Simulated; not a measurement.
Records of electronic-structure calculations.

LaScSe3 (model cell, started as cubic perovskite with Sc in the octahedra): the cell at rest. It takes space group Pm-3m (No. 221, cubic). Conventional cell: a = 5.117 Å, b = 5.117 Å, c = 5.117 Å, α = 90.00°, β = 90.00°, γ = 90.00°. La has 12 Se at 3.62 Å nearest. Nearest to Sc lie 6 Se at 2.56 Å. Se has 2 Sc at 2.56 Å and 4 La at 3.62 Å nearest. Farther neighbours and most contacts between anions are not listed. The calculation used DFT PBE, scalar-relativistic, plane waves, PAW; PAW set soft_1, with cutoff 420 eV, 8×8×8 k-mesh, fixed occupations, PAW set soft 1 in one of its runs. The space group after relaxation (within 0.01 Å) is Pm-3m. The lattice constant a is 5.117 Å, the lattice constant b is 5.117 Å and the lattice constant c is 5.117 Å. The volume per atom is 26.8 Å³ and the gap on the k-mesh is 0.782 eV. It took 5 runs, 37 s in all on 4 threads of Arm Neoverse V1, shared host (the runs of this entry). The forces vanish by symmetry and the pressure is 0.003 GPa, within the tolerances set. The cell now holds 26.80 Å³/atom. The relaxation keeps the symmetry of its start, so it says nothing on stability against lower symmetry. The structure was built from a prototype and need not be the compound's stable phase. The program's warnings: metallic iterate. Spin-orbit coupling is left out, which can matter for the heavy elements here. The starting cell was built on a prototype and not taken from a measurement, so the phase need not exist.

[Hosts, paths, dates, database ids (printed as entryN), source tags and the programs' standing remarks are cut or masked in the printed files.]
